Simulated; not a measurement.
Entries from a set of simulations; values are calculated unless marked as measured.

**Simulated STM of 2H-MoSSe on Au(111)**

The cell holds 25 atoms: 16 Au, 3 Se, 3 Mo and 3 S. Cell: a = 5.629 Å, b = 5.629 Å, c = 30.460 Å, α = 90.0°, β = 90.0°, γ = 120.0°. Vacuum lies along c.

```
method                                                                 : plane-wave DFT, PBE-D3(BJ), built-in PAW; Tersoff-Hamann images (and 1 further level or step)
program                                                                : unnamed code
settings of one run                                                    : cutoff 420 eV, 12×12×1 k-mesh, Fermi-Dirac occupations, smearing width 0.05 eV, surface 2H-MoSSe on Au(111), biases (-0.05, -0.4, -1.2, 0.05, 0.4, 1.2) V, heights (3, 4.5) Å, PAW set soft 2
cost                                                                   : 4 runs, 25 min in all on 4 threads of Arm Neoverse V1, shared host (the runs of this entry)
notes                                                                  : The program’s warnings: xc potential rough in thin density. Windows of 0.1 eV or less hold few states of the mesh, so their images are sensitive to sampling. The metal is strained in the plane to fit the layer, and one registry was run. Spin-orbit coupling is left out, which matters for the bands of elements this heavy.
work function                                                          : 5.25 eV
filled states, sample bias -0.05 V, setpoint the mean density at 3 Å   : corrugation 0.15 Å, highest over S
filled states, sample bias -0.05 V, setpoint the mean density at 4.5 Å : corrugation 0.035 Å, highest over S
filled states, sample bias -0.4 V, setpoint the mean density at 3 Å    : corrugation 0.17 Å, highest over S
filled states, sample bias -0.4 V, setpoint the mean density at 4.5 Å  : corrugation 0.044 Å, highest over S
filled states, sample bias -1.2 V, setpoint the mean density at 3 Å    : corrugation 0.23 Å, highest over S
filled states, sample bias -1.2 V, setpoint the mean density at 4.5 Å  : corrugation 0.048 Å, highest over S
empty states, sample bias +0.05 V, setpoint the mean density at 3 Å    : corrugation 0.25 Å, highest over S
empty states, sample bias +0.05 V, setpoint the mean density at 4.5 Å  : corrugation 0.089 Å, highest over S
empty states, sample bias +0.4 V, setpoint the mean density at 3 Å     : corrugation 0.26 Å, highest over S
empty states, sample bias +0.4 V, setpoint the mean density at 4.5 Å   : corrugation 0.094 Å, highest over S
empty states, sample bias +1.2 V, setpoint the mean density at 3 Å     : corrugation 0.21 Å, highest over S
empty states, sample bias +1.2 V, setpoint the mean density at 4.5 Å   : corrugation 0.053 Å, highest over S
```

The bright spots lie over S in the filled states and over S in the empty states, with corrugations from 0.035 to 0.26 Å. Between 3 and 5 Å the density falls as exp(−2κz) with κ from 1.19 to 1.27 Å⁻¹, so the current drops by a factor of 11 to 13 per ångström.

[Logs are printed without paths, hosts, clocks, repeated set-up lines and the standing remarks that a program may print on its own settings, such as how far it seeks lower states.]

[Hosts, paths, dates, database ids (printed as entryN), source tags and the programs' standing remarks are cut or masked in the printed files.]
